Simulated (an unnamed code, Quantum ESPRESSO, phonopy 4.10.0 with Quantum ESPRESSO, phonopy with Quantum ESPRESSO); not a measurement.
**SbP (F-43m): converging finite-displacement phonons**

Aim: how the phonons of SbP (F-43m) from displaced cells move with one setting.

Method: DFT PBE, scalar-relativistic, plane waves, SSSP efficiency pseudopotentials (first level), in Quantum ESPRESSO 7.5.

The structure was built from a prototype and need not be the compound's stable phase.

## Step 1: The structure

Symmetry: F-43m, No. 216, cubic system. Conventional cell: a = 5.970 Å, b = 5.970 Å, c = 5.970 Å, α = 90.00°, β = 90.00°, γ = 90.00°. Nearest to Sb lie 4 P at 2.58 Å. Nearest to P lie 4 Sb at 2.58 Å. Farther neighbours are not listed.

## Step 2: A probe with smearing

A cheap run with smearing and empty bands tells whether the crystal has a gap, which sets the smearing width and the k meshes later on.

This step: DFT PBE, scalar-relativistic, plane waves, PAW; PAW set soft_1 (unnamed code).

input.yaml reads:

```yaml
crystal:
  lattice:
    - [0.0, 2.9849, 2.9849]
    - [2.9849, 0.0, 2.9849]
    - [2.9849, 2.9849, 0.0]
  atoms:
    - { symbol: Sb, position: [0.0, 0.0, 0.0] }
    - { symbol: P, position: [0.25, 0.25, 0.25] }
kpoints:
  mp_grid: { grid: [6, 6, 6] }
hamiltonian:
  xc: pbe
  pseudopotentials: { kind: paw, paw: { folder: soft_1 } }
scf:
  occupations: { method: gaussian, width: 0.1 }
output:
  forces: true
  stress: true
  eigenvalues: true
```

Launch:

```sh
$ dft run input.yaml --threads 4 --pin off --max-ram 9216MiB --backend cpu --events-out ev --progress --plain --runs-dir out
```

Numbers of over 12 decimals in the logs are rounded to 6 here.

The program printed:

```text
Engine: dft, aarch64-unknown-linux-gnu
Pseudopotentials: kind: paw
Pseudopotential: Sb, paw, valence charge 15, recommended cutoff 420 eV (normal), soft_1/Sb.paw
Pseudopotential: P, paw, valence charge 5, recommended cutoff 420 eV (normal), soft_1/P.paw
Functional definition: PBE
  parameter kappa = 0.804
  parameter beta = 0.066725
  exchange = pbe_x(kappa = kappa, mu = beta*pi^2/3)
  correlation = pbe_c(beta = beta)
Crystal: 2 atoms, lattice volume = 53.189 Å³
Basis set: ecut = 420 eV, 1037 PW (Γ), exchange–correlation on 60×60×60 points (8 copies of the dense FFT grid, shifted against one another)
Bands: 14, of which v1, the nominal top of the filled ones, is band 10 counted from 1 (9 counted from 0)
Symmetry: 24 space group operations
Space group: F-43m (ITA 216), of the structure as read, at distance tolerance 3.8e-5 Å
k-points: 16 of 216 (time reversal used)
[...]
E_aug_tail   = 0.000134  (compensation charges beyond the density's cutoff)
  E_ewald      = -1527.457885
  E_smearing   = -0.010857  (= −TS)
  E_closure    = -0.000000  (closes the sum)
  Σ components = -7239.061126   (vs F -7239.061126, Δ=0.00e0)
--- Forces (eV/Å), atoms counted from 1 ---
  atom   1  Sb    -0.00000000     0.00000000     0.00000000
  atom   2  P      0.00000000    -0.00000000    -0.00000000
  max |Σ_I F_I| component: 4.44e-16 eV/Å
--- Stress (GPa, compression-positive) ---
       10.629288       0.000000      -0.000000
       -0.000000      10.629288       0.000000
       -0.000000       0.000000      10.629288
  P = ⅓ Tr σ = 10.6293 GPa (106.293 kbar)
--- Band table (eV; the first three rows and the last of 16) ---
  k-point 0: bands = [... 6 lower, 4.4772, 5.8881, 5.8881, 5.8881, 8.8552, 8.8552, 8.8552, 13.3716]
  k-point 1: bands = [... 6 lower, 2.6443, 5.5484, 5.5484, 6.5077, 9.3501, 9.3501, 9.6544, 14.4545]
  k-point 2: bands = [... 6 lower, 0.4057, 5.0668, 5.0668, 6.2602, 9.9210, 9.9210, 11.8461, 14.6721]
  k-point 15: bands = [... 6 lower, -1.8220, 3.2556, 3.3040, 8.8542, 8.8722, 11.9003, 12.3547, 15.0896]
[key lines of the parts left out:]
SCF converged after 6 iterations
Free energy (F): -7239.061126 eV
Fermi energy:    8.715748 eV
```

Wall time 0.91 s (4 threads of Arm Neoverse V2, shared host); peak memory 0.29 GiB; 1.7 s of CPU time.

Worked out from the results:

- pressure: 10.63 GPa
- volume per atom: 26.59 Å³
- gap on the k-mesh: 0 eV

No gap opens on this mesh, so smearing is kept; the start stands at 11 GPa.

## Step 3: Relaxing the cell, Quantum ESPRESSO PBE

A level has its own equilibrium cell, which is sought here. Plane waves with SSSP efficiency potentials: the basis doesn't move with the atoms and converges with the cutoff.

This step: DFT PBE, scalar-relativistic, plane waves, SSSP efficiency pseudopotentials (Quantum ESPRESSO 7.5).

relax.py reads:

```python
import os
import numpy as np
from ase.io import read, write
from ase.calculators.espresso import Espresso, EspressoProfile
from ase.constraints import FixSymmetry
from ase.optimize import BFGS
from ase.filters import FrechetCellFilter

def calculator(label):
    return Espresso(profile=EspressoProfile(command='mpirun -n 4 pw.x -nk 4', pseudo_dir=os.path.abspath('pseudo')), directory=label,
                    pseudopotentials={'Sb': 'Sb.upf', 'P': 'P.upf'}, kpts=(12, 12, 12),
                    input_data=dict(ecutwfc=61.0, ecutrho=488.0, occupations='smearing', smearing='fd', degauss=0.00735, conv_thr=1e-10,
                                    mixing_beta=0.7, electron_maxstep=200, tprnfor=True, tstress=True, disk_io='none'))

atoms = read('POSCAR')
atoms.set_constraint(FixSymmetry(atoms, symprec=1e-3))
atoms.calc = calculator('relax')
opt = BFGS(FrechetCellFilter(atoms), trajectory='relax.traj')
if not opt.run(fmax=0.002, steps=80):
    raise RuntimeError('relaxation not converged')
print('cell', atoms.cell.cellpar().round(4), 'volume per atom', round(atoms.get_volume() / len(atoms), 4))
```

POSCAR reads:

```
Sb P 
 1.0000000000000000
     0.0000000000000000    2.9849000000000001    2.9849000000000001
     2.9849000000000001    0.0000000000000000    2.9849000000000001
     2.9849000000000001    2.9849000000000001    0.0000000000000000
 Sb  P  
   1   1
Direct
  0.0000000000000000  0.0000000000000000 -0.0000000000000000
  0.2500000000000000  0.2500000000000000  0.2500000000000000
```

Launch:

```sh
$ python relax.py
```

The program printed:

```text
[clock times left out]
Step          Energy          fmax
BFGS:    0    -2706.383954        1.548699
BFGS:    1    -2706.475402        1.200169
BFGS:    2    -2706.626202        0.145053
BFGS:    3    -2706.628889        0.015810
BFGS:    4    -2706.628940        0.000259
cell [ 4.4601  4.4601  4.4601 60.     60.     60.    ] volume per atom 31.3682
```

Step by step:

```tsv
step	energy less that of the first step (eV)	volume (Å³)
1	0.0000	53.19
2	-0.0914	54.98
3	-0.2422	61.64
4	-0.2449	62.62
5	-0.2450	62.74
```

```tsv
conventional cell, symmetrised	before	after	change
a (Å)	5.970	6.308	+5.7 %
b (Å)	5.970	6.308	+5.7 %
c (Å)	5.970	6.308	+5.7 %
volume (Å³/atom)	26.59	31.37	+18.0 %
```

Final coordinates:

```
Sb P
1.0
     0.00000    3.15377    3.15377
     3.15377    0.00000    3.15377
     3.15377    3.15377    0.00000
Sb P
1 1
Direct
  0.00000 0.00000 0.00000
  0.25000 0.25000 0.25000
```

Worked out from the results:

| Item | Value |
| --- | --- |
| volume per atom | 31.37 Å³ |

The cutoff is raised for this step, since the stress converges more slowly than the forces and a low one would shrink the cell.

## Step 4: Forces on displaced atoms, k mesh 16×16×16

At the zone centre all cells move alike, so single atoms of the unit cell are moved, by 0.02 Å along the few directions that symmetry leaves unlike.

forces.py reads:

```python
import os
import numpy as np
from ase.io import read, write
from ase.calculators.espresso import Espresso, EspressoProfile
from glob import glob

def calculator(label):
    return Espresso(profile=EspressoProfile(command='mpirun -n 4 pw.x -nk 4', pseudo_dir=os.path.abspath('pseudo')), directory=label,
                    pseudopotentials={'Sb': 'Sb.upf', 'P': 'P.upf'}, kpts=(16, 16, 16),
                    input_data=dict(ecutwfc=45.0, ecutrho=360.0, occupations='smearing', smearing='fd', degauss=0.00735, conv_thr=1e-10,
                                    mixing_beta=0.7, electron_maxstep=200, tprnfor=True, tstress=False, disk_io='none'))

forces = []
for name in sorted(glob('POSCAR-*')):
    atoms = read(name, format='vasp')
    atoms.calc = calculator(name.replace('POSCAR', 'disp'))
    forces.append(atoms.get_forces())
    print(name, 'energy', round(atoms.get_potential_energy(), 6), 'eV  largest force', round(float(abs(forces[-1]).max()), 5), 'eV/A', flush=True)
np.save('forces.npy', np.array(forces))
```

POSCAR reads:

```
Sb P 
 1.0000000000000000
     0.0000000000000000    3.1537696999999985    3.1537696999999980
     3.1537696999999989    0.0000000000000000    3.1537696999999993
     3.1537696999999989    3.1537697000000002    0.0000000000000000
 Sb  P  
   1   1
Direct
  0.0000000000000000  0.0000000000000000  0.0000000000000000
  0.2500000000000000  0.2500000000000000  0.2500000000000000
```

displace.py reads:

```python
import phonopy
from phonopy.interface.calculator import read_crystal_structure, write_supercells_with_displacements

cell, info = read_crystal_structure('POSCAR', interface_mode='vasp')
ph = phonopy.Phonopy(cell, supercell_matrix=[1, 1, 1], primitive_matrix='P')
ph.generate_displacements(distance=0.02)
write_supercells_with_displacements('vasp', ph.supercell, ph.supercells_with_displacements)
ph.save('phonopy_disp.yaml')
print(len(ph.supercells_with_displacements), 'displaced supercells of', len(ph.supercell), 'atoms')
```

Launch:

```sh
$ python displace.py
$ python forces.py
```

The program printed:

```text
POSCAR-001 energy -2706.615277 eV  largest force 0.05097 eV/A
POSCAR-002 energy -2706.615277 eV  largest force 0.05097 eV/A
```

The largest force component is 0.051 eV/Å. The forces are taken at 45 Ry, well under the cutoff of the relaxation, so they carry a larger basis error.

## Step 5: Force constants by phonopy, k mesh 16×16×16

Forces over shifts give the constants, symmetry fills in the rest, and the drift of the forces is removed so that the acoustic modes vanish at Γ.

phonons.py reads:

```python
import numpy as np
import phonopy

ph = phonopy.load('phonopy_disp.yaml', produce_fc=False, is_nac=False)
f = np.load('forces.npy')
ph.forces = f - f.mean(axis=1, keepdims=True)
ph.produce_force_constants()
ph.symmetrize_force_constants()
ph.run_qpoints([[0, 0, 0]])
print('THz', np.round(ph.qpoints.frequencies[0], 3))
ph.set_irreps([0, 0, 0], degeneracy_tolerance=0.05)
ph.show_irreps()
```

Launch:

```sh
$ python phonons.py
```

The program printed:

```text
THz [-0.    -0.     0.     5.973  5.973  5.973]

-------------------------------
  Irreducible representations
-------------------------------
q-point: [0. 0. 0.]
Point group: -43m
Point group at q-point: -43m

Original rotation matrices:

     1         2         3         4         5         6
 --------  --------  --------  --------  --------  --------
  1  0  0   0  1  0   0  0  1  -1 -1 -1  -1 -1 -1   1  0  0
  0  1  0   0  0  1  -1 -1 -1   1  0  0   0  0  1  -1 -1 -1
  0  0  1  -1 -1 -1   1  0  0   0  1  0   0  1  0   0  0  1

     7         8         9        10        11        12
 --------  --------  --------  --------  --------  --------
  0  1  0   0  0  1  -1 -1 -1   1  0  0   0  1  0   0  0  1
  1  0  0   0  1  0   1  0  0   0  1  0   0  0  1  -1 -1 -1
 -1 -1 -1   1  0  0   0  0  1  -1 -1 -1   1  0  0   0  1  0

    13        14        15        16        17        18
 --------  --------  --------  --------  --------  --------
  1  0  0   0  1  0   0  0  1  -1 -1 -1   0  1  0   0  0  1
 -1 -1 -1   1  0  0   0  1  0   0  0  1  -1 -1 -1   1  0  0
  0  1  0   0  0  1  -1 -1 -1   1  0  0   0  0  1  -1 -1 -1

    19        20        21        22        23        24
 --------  --------  --------  --------  --------  --------
 -1 -1 -1   1  0  0   0  0  1  -1 -1 -1   1  0  0   0  1  0
  0  1  0   0  0  1   1  0  0   0  1  0   0  0  1  -1 -1 -1
  1  0  0   0  1  0   0  1  0   0  0  1  -1 -1 -1   1  0  0

Transformation matrix:

 0.000  0.500  0.500
-0.500 -0.500  0.000
 0.500  0.000  0.500

Rotation matrices after transformation matrix:

     E        S4        C2        S4        C2        sgd
 --------  --------  --------  --------  --------  --------
  1  0  0   0  1  0  -1  0  0   0 -1  0   1  0  0   0  1  0
  0  1  0  -1  0  0   0 -1  0   1  0  0   0 -1  0   1  0  0
  0  0  1   0  0 -1   0  0  1   0  0 -1   0  0 -1   0  0  1

    C2        sgd       C3        sgd       C3        S4
 --------  --------  --------  --------  --------  --------
 -1  0  0   0 -1  0   0  0  1   0  0 -1   0  0  1   0  0 -1
  0  1  0  -1  0  0   1  0  0   0  1  0  -1  0  0   0 -1  0
  0  0 -1   0  0  1   0  1  0  -1  0  0   0 -1  0   1  0  0

    C3        sgd       C3        S4        C3        S4
 --------  --------  --------  --------  --------  --------
  0  0 -1   0  0  1   0  0 -1   0  0  1   0  1  0  -1  0  0
  1  0  0   0  1  0  -1  0  0   0 -1  0   0  0  1   0  0 -1
  0 -1  0   1  0  0   0  1  0  -1  0  0   1  0  0   0  1  0

    C3        sgd       C3        sgd       C3        S4
 --------  --------  --------  --------  --------  --------
  0 -1  0   1  0  0   0 -1  0   1  0  0   0  1  0  -1  0  0
  0  0  1   0  0 -1   0  0 -1   0  0  1   0  0 -1   0  0  1
 -1  0  0   0 -1  0   1  0  0   0  1  0  -1  0  0   0 -1  0

Character table:

  1 (  -0.000): T2
    ( 3,   0.0) ( 1, 180.0) ( 1, 180.0) ( 1, 180.0) ( 1, 180.0) ( 1,   0.0)
    ( 1, 180.0) ( 1,   0.0) ( 0,   0.0) ( 1,   0.0) ( 0,   0.0) ( 1, 180.0)
    ( 0,   0.0) ( 1,   0.0) ( 0,   0.0) ( 1, 180.0) ( 0,   0.0) ( 1, 180.0)
    ( 0,   0.0) ( 1,   0.0) ( 0,   0.0) ( 1,   0.0) ( 0,   0.0) ( 1, 180.0)

  4 (   5.973): T2
    ( 3,   0.0) ( 1, 180.0) ( 1, 180.0) ( 1, 180.0) ( 1, 180.0) ( 1,   0.0)
    ( 1, 180.0) ( 1,   0.0) ( 0,   0.0) ( 1,   0.0) ( 0,   0.0) ( 1, 180.0)
    ( 0,   0.0) ( 1,   0.0) ( 0,   0.0) ( 1, 180.0) ( 0,   0.0) ( 1, 180.0)
    ( 0,   0.0) ( 1,   0.0) ( 0,   0.0) ( 1,   0.0) ( 0,   0.0) ( 1, 180.0)
```

Worked out from the results:

| Item | Value |
| --- | --- |
| highest optical zone-centre mode (no LO-TO term) | 199.2 cm⁻¹ |
| lowest optical zone-centre mode | 199.2 cm⁻¹ |

No LO-TO term; unit eigenvectors of the mass-weighted matrix. The modes at Γ (shares of kinetic energy by element, %):

```tsv
mode	frequency (cm⁻¹)	symmetry	Sb %	P %
1	0.0	T2	80	20
2	0.0	T2	80	20
3	0.0	T2	80	20
4	199.2	T2	20	80
5	199.2	T2	20	80
6	199.2	T2	20	80
```

Displacements in mode 5 (199.2 cm⁻¹), the largest set to 1:
```
Sb1  0.00 -0.25  0.00
P2   0.00  1.00  0.00
```

The lowest optical mode at Γ lies at 199 cm⁻¹.

## Step 6: Forces on displaced atoms, k mesh 4×4×4

Forces are sums over the zone, so the k mesh is scanned at a fixed cell.

forces.py, as its differences from that of step 4:

```diff
@@ -8,3 +8,3 @@
     return Espresso(profile=EspressoProfile(command='mpirun -n 4 pw.x -nk 4', pseudo_dir=os.path.abspath('pseudo')), directory=label,
-                    pseudopotentials={'Sb': 'Sb.upf', 'P': 'P.upf'}, kpts=(16, 16, 16),
+                    pseudopotentials={'Sb': 'Sb.upf', 'P': 'P.upf'}, kpts=(4, 4, 4),
                     input_data=dict(ecutwfc=45.0, ecutrho=360.0, occupations='smearing', smearing='fd', degauss=0.00735, conv_thr=1e-10,
```

POSCAR is that of step 4.

displace.py is that of step 4.

Launch:

```sh
$ python displace.py
$ python forces.py
```

The program printed:

```text
POSCAR-001 energy -2706.785115 eV  largest force 0.05957 eV/A
POSCAR-002 energy -2706.785114 eV  largest force 0.05957 eV/A
```

The largest force component is 0.060 eV/Å.

## Step 7: Force constants by phonopy, k mesh 4×4×4

phonons.py is that of step 5.

Launch:

```sh
$ python phonons.py
```

The program printed:

```text
THz [-0.    -0.    -0.     6.457  6.457  6.457]

-------------------------------
  Irreducible representations
-------------------------------
q-point: [0. 0. 0.]
Point group: -43m
Point group at q-point: -43m

Original rotation matrices:

     1         2         3         4         5         6
 --------  --------  --------  --------  --------  --------
  1  0  0   0  1  0   0  0  1  -1 -1 -1  -1 -1 -1   1  0  0
  0  1  0   0  0  1  -1 -1 -1   1  0  0   0  0  1  -1 -1 -1
  0  0  1  -1 -1 -1   1  0  0   0  1  0   0  1  0   0  0  1

     7         8         9        10        11        12
 --------  --------  --------  --------  --------  --------
[...]
13        14        15        16        17        18
 --------  --------  --------  --------  --------  --------
[...]
19        20        21        22        23        24
[...]
Transformation matrix:

 0.000  0.500  0.500
-0.500 -0.500  0.000
 0.500  0.000  0.500

Rotation matrices after transformation matrix:

     E        S4        C2        S4        C2        sgd
[...]
C2        sgd       C3        sgd       C3        S4
[...]
C3        sgd       C3        S4        C3        S4
 --------  --------  --------  --------  --------  --------
[...]
C3        sgd       C3        sgd       C3        S4
 --------  --------  --------  --------  --------  --------
[...]
0  0  1   0  0 -1   0  0 -1   0  0  1   0  0 -1   0  0  1
 -1  0  0   0 -1  0   1  0  0   0  1  0  -1  0  0   0 -1  0

Character table:

  1 (  -0.000): T2
    ( 3,   0.0) ( 1, 180.0) ( 1, 180.0) ( 1, 180.0) ( 1, 180.0) ( 1,   0.0)
    ( 1, 180.0) ( 1,   0.0) ( 0,   0.0) ( 1,   0.0) ( 0,   0.0) ( 1, 180.0)
    ( 0,   0.0) ( 1,   0.0) ( 0,   0.0) ( 1, 180.0) ( 0,   0.0) ( 1, 180.0)
[...]
4 (   6.457): T2
[...]
( 0,   0.0) ( 1,   0.0) ( 0,   0.0) ( 1, 180.0) ( 0,   0.0) ( 1, 180.0)
    ( 0,   0.0) ( 1,   0.0) ( 0,   0.0) ( 1,   0.0) ( 0,   0.0) ( 1, 180.0)
```

The highest optical mode goes from 199 cm⁻¹ in the first run to 215 cm⁻¹ in the same cell.

## Step 8: Side by side: Quantum ESPRESSO PBE SSSP efficiency 45 (own cell), k 16x16x16 and Quantum ESPRESSO PBE SSSP efficiency 45, k 4x4x4

Both runs label their modes, so like is set beside like.

Worked out from the results:

```
root-mean-square difference : 16.14 cm⁻¹
largest difference          : 16.14 cm⁻¹
```

Optical modes, paired by symmetry label. Frequencies side by side, by row:

```tsv
q (reciprocal lattice)	mode	Quantum ESPRESSO PBE SSSP efficiency 45 (own cell), k 16x16x16 (cm⁻¹)	Quantum ESPRESSO PBE SSSP efficiency 45, k 4x4x4 (cm⁻¹)
0 0 0	4	199.2	215.4
0 0 0	5	199.2	215.4
0 0 0	6	199.2	215.4
```

The largest difference on the solved modes is 16.1 cm⁻¹, 8.1 % of the first level's highest frequency, on a mode that goes from 199 to 215 cm⁻¹.

## Step 9: Displaced cells, k mesh 6×6×6

forces.py, as its differences from that of step 6:

```diff
@@ -8,3 +8,3 @@
     return Espresso(profile=EspressoProfile(command='mpirun -n 4 pw.x -nk 4', pseudo_dir=os.path.abspath('pseudo')), directory=label,
-                    pseudopotentials={'Sb': 'Sb.upf', 'P': 'P.upf'}, kpts=(4, 4, 4),
+                    pseudopotentials={'Sb': 'Sb.upf', 'P': 'P.upf'}, kpts=(6, 6, 6),
                     input_data=dict(ecutwfc=45.0, ecutrho=360.0, occupations='smearing', smearing='fd', degauss=0.00735, conv_thr=1e-10,
```

POSCAR is that of step 6.

displace.py is that of step 6.

Launch:

```sh
$ python displace.py
$ python forces.py
```

The program printed:

```text
POSCAR-001 energy -2706.597414 eV  largest force 0.05698 eV/A
POSCAR-002 energy -2706.597414 eV  largest force 0.05695 eV/A
```

The largest force component is 0.057 eV/Å.

## Step 10: From forces to phonons, k mesh 6×6×6

phonons.py is that of step 7.

Launch:

```sh
$ python phonons.py
```

The program printed:

```text
THz [-0.     0.     0.     6.314  6.314  6.314]

-------------------------------
  Irreducible representations
-------------------------------
q-point: [0. 0. 0.]
Point group: -43m
Point group at q-point: -43m

Original rotation matrices:

     1         2         3         4         5         6
 --------  --------  --------  --------  --------  --------
  1  0  0   0  1  0   0  0  1  -1 -1 -1  -1 -1 -1   1  0  0
  0  1  0   0  0  1  -1 -1 -1   1  0  0   0  0  1  -1 -1 -1
  0  0  1  -1 -1 -1   1  0  0   0  1  0   0  1  0   0  0  1

     7         8         9        10        11        12
 --------  --------  --------  --------  --------  --------
[...]
13        14        15        16        17        18
 --------  --------  --------  --------  --------  --------
[...]
19        20        21        22        23        24
[...]
Transformation matrix:

 0.000  0.500  0.500
-0.500 -0.500  0.000
 0.500  0.000  0.500

Rotation matrices after transformation matrix:

     E        S4        C2        S4        C2        sgd
[...]
C2        sgd       C3        sgd       C3        S4
[...]
C3        sgd       C3        S4        C3        S4
 --------  --------  --------  --------  --------  --------
[...]
C3        sgd       C3        sgd       C3        S4
 --------  --------  --------  --------  --------  --------
[...]
0  0  1   0  0 -1   0  0 -1   0  0  1   0  0 -1   0  0  1
 -1  0  0   0 -1  0   1  0  0   0  1  0  -1  0  0   0 -1  0

Character table:

  1 (  -0.000): T2
    ( 3,   0.0) ( 1, 180.0) ( 1, 180.0) ( 1, 180.0) ( 1, 180.0) ( 1,   0.0)
    ( 1, 180.0) ( 1,   0.0) ( 0,   0.0) ( 1,   0.0) ( 0,   0.0) ( 1, 180.0)
    ( 0,   0.0) ( 1,   0.0) ( 0,   0.0) ( 1, 180.0) ( 0,   0.0) ( 1, 180.0)
[...]
4 (   6.314): T2
[...]
( 0,   0.0) ( 1,   0.0) ( 0,   0.0) ( 1, 180.0) ( 0,   0.0) ( 1, 180.0)
    ( 0,   0.0) ( 1,   0.0) ( 0,   0.0) ( 1,   0.0) ( 0,   0.0) ( 1, 180.0)
```

The highest optical mode goes from 199 cm⁻¹ in the first run to 211 cm⁻¹ in the same cell.

## Step 11: The two compared: Quantum ESPRESSO PBE SSSP efficiency 45 (own cell), k 16x16x16 and Quantum ESPRESSO PBE SSSP efficiency 45, k 6x6x6

Numbers from this step:

| Quantity | Value |
| --- | --- |
| root-mean-square difference | 11.39 cm⁻¹ |
| largest difference | 11.39 cm⁻¹ |

Optical modes, paired by symmetry label. Frequencies side by side, by row:

```tsv
q (reciprocal lattice)	mode	Quantum ESPRESSO PBE SSSP efficiency 45 (own cell), k 16x16x16 (cm⁻¹)	Quantum ESPRESSO PBE SSSP efficiency 45, k 6x6x6 (cm⁻¹)
0 0 0	4	199.2	210.6
0 0 0	5	199.2	210.6
0 0 0	6	199.2	210.6
```

The largest difference on the solved modes is 11.4 cm⁻¹, 5.7 % of the first level's highest frequency, on a mode that goes from 199 to 211 cm⁻¹.

(Part 1 of 2 ends here.)

[Host names and launcher messages were left out of these logs when they were recorded.]

[Logs are printed without paths, hosts, clocks, repeated set-up lines and the standing remarks that a program may print on its own settings, such as how far it seeks lower states.]

[Hosts, paths, dates, database ids (printed as entryN), source tags and the programs' standing remarks are cut or masked in the printed files.]
